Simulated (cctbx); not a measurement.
**Diagnosing a refinement**

Cell a = 9.2390 Å, b = 6.4290 Å, c = 9.3700 Å, α = 90.00°, β = 108.82°, γ = 90.00°; space group C2/c (no. 15). The compound is Ag2Sn2O5.

Simulated single-crystal data (cctbx): Cu Kα, λ = 1.54184 Å, to d = 0.8 Å, 80 % of the full sphere, strongest reflection 70000 counts, noise from counting, a 2 % proportional error and a noise floor of 4 counts (s.d.); no absorption.

An anisotropic refinement with weights 1/σ² prints:

```text
Rint 0.017, 532 unique reflections to 0.80 A
cycle     R1     wR2    GooF  max shift (A)
   1  0.0581  0.1756   8.428   0.03882
   2  0.0467  0.1330   6.384   0.00034
final R1 0.0467 wR2 0.1330 GooF 6.384  parameters 36  data/parameter 14.8
atom        x        y        z      Ueq    occ   su(xyz)  su(Uiso or U11)
Sn1    0.89614  0.16332  0.55736   0.0252  1.000  0.00015  0.0006
Ag1    0.21478  0.67573  0.81347   0.0192  1.000  0.00014  0.0005
O1     0.01327  0.86795  0.62053   0.0231  1.000  0.00149  0.0045
O2     0.80502  0.45041  0.46376   0.0474  1.000  0.00200  0.0073
difference map: max 11.61 min -0.72 rms 0.51
Q1    0.0000  0.3342  0.7500    4   11.61  2.07 A from Sn1
Q2    0.1275  0.1621  0.9465    8    1.68  0.21 A from Sn1
Q3    0.1965  0.3261  0.3003    8    1.40  0.17 A from Ag1
Q4    0.0465  0.1604  0.1109    8    1.38  0.39 A from O1
Q5    0.1578  0.4119  0.0361    8    0.46  0.42 A from O2
Q6    0.0450  0.5073  0.2276    8    0.37  1.92 A from Ag1
```

Q: Accept it or mend it, and why?

Mend it. The fault: an atom left out, O at (0, 0.6660, 1/4). Against the right model at the same level, R1 goes from 0.0075 to 0.0467 and GooF from 0.85 to 6.38 and the top difference peak, 11.6 e/Å³, lies 2.07 Å from Sn1. Q1 is the missing atom. With scattering power missing, scale and phases suffer, so peaks may also grow on the heavy atoms.

The compound is Ag2Sn2O5. The right model at the same level gives:

```text
Rint 0.017, 532 unique reflections to 0.80 A
cycle     R1     wR2    GooF  max shift (A)
   1  0.0321  0.0995   4.801   0.00949
   2  0.0075  0.0177   0.855   0.00002
final R1 0.0075 wR2 0.0177 GooF 0.855  parameters 41  data/parameter 13.0
atom        x        y        z      Ueq    occ   su(xyz)  su(Uiso or U11)
Sn1    0.89592  0.16333  0.55732   0.0263  1.000  0.00002  0.0001
Ag1    0.21470  0.67571  0.81341   0.0201  1.000  0.00002  0.0001
O1     0.01612  0.86525  0.62012   0.0227  1.000  0.00020  0.0006
O2     0.00000  0.66620  0.25000   0.0465  1.000  0.00036  0.0017
O3     0.80778  0.44881  0.46505   0.0483  1.000  0.00028  0.0010
difference map: max 0.30 min -0.29 rms 0.08
Q1    0.1384  0.3601  0.2605    8    0.32  0.76 A from Ag1
Q2    0.0988  0.0681  0.7670    8    0.30  1.74 A from Sn1
Q3    0.0219  0.0997  0.8972    8    0.28  0.85 A from Sn1
Q4    0.0366  0.4761  0.3992    8    0.25  1.66 A from O3
Q5    0.0854  0.1127  0.4208    8    0.23  0.90 A from O1
Q6    0.0466  0.3614  0.9710    8    0.22  1.40 A from O3
```

The model was made for the exercise: a known structure type with other elements put in, its volume estimated, not relaxed; displacement parameters are assumed.

What the underlying runs cost (cctbx, Ag2Sn2O5), all on 1 thread of Arm Neoverse V2, shared host:

| run | wall time |
| --- | --- |
| refinement | 0.35 s |
| refinement (altered settings) | 0.37 s |

[Middle refinement cycles are left out of these outputs.]

[Logs are printed without paths, hosts, clocks, repeated set-up lines and the standing remarks that a program may print on its own settings, such as how far it seeks lower states.]
